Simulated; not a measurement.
Records of electronic-structure calculations.

## BP (F-43m):Mg_B (0), core-level shifts

The cell holds 64 atoms: 31 B, 32 P and 1 Mg. Its edges and angles: a = 9.073 Å, b = 9.073 Å, c = 9.073 Å, α = 90.0°, β = 90.0°, γ = 90.0°. It derives from BP (space group F-43m). Nearest the centre at fractional (0.500, 0.500, 0.500): Mg57 at 0.01 Å, P46 at 2.26 Å, P31 at 2.27 Å, P8 at 2.28 Å, P53 at 2.32 Å, B60 at 3.26 Å, B51 at 3.26 Å, B50 at 3.26 Å.

| Property | Result |
| --- | --- |
| method | plane-wave PAW DFT, r2SCAN; core-level binding energies by total-energy differences with a full core hole, atom by atom |
| program | unnamed code |
| settings | cutoff 500 eV, 1×1×1 k-mesh, smearing width 0.01 eV, host energy dense -458.344 eV/atom, host miss at planned k 0.108192 eV/atom, planned k 1x1x1 Gamma-centred, labelled P_a: 21, B_b: 0, Mg_c: 56, P_d: 45, B_e: 59, P_f: 15, B_g: 48, PAW set soft 2, cell from the host's, relaxed in a run of its own |
| cost | 1 run, 8.5 min in all on 4 threads of Arm Neoverse N1, shared host (the runs of this entry) |
| notes | In doubt: the core-hole state may not be the lowest, which bears on core levels. The run is spin-polarised, with a total moment of 1.00 μB a cell (absolute 1.21). One k-point samples the zone, so gaps and level spacings can miss the band edges. The program’s warnings: locked moment state unchecked and stability check not made. What this leaves open: sampling at the zone centre alone can move energies of charged and open-shell states by tenths of an eV or more in cells of this size; r2SCAN makes the gap too small and tends to spread out bound carriers. |
| shift of P 2p on P46, 2.3 Å from the centre | -1.25 eV |
| shift of P 2p on P16, 3.8 Å from the centre | -0.07 eV |
| shift of B 1s on B60, 3.3 Å from the centre | -0.02 eV |
| shift of B 1s on B49, 4.5 Å from the centre | -0.02 eV |

The largest shift is -1.25 eV, on P46: a lower binding energy, as for an atom that has gained charge or whose hole is screened by the defect's electrons. Total-energy differences hold the final-state screening. The far atom is only some ångströms off, so it stands for the bulk roughly; holes see their images.

[Hosts, paths, dates, database ids (printed as entryN), source tags and the programs' standing remarks are cut or masked in the printed files.]
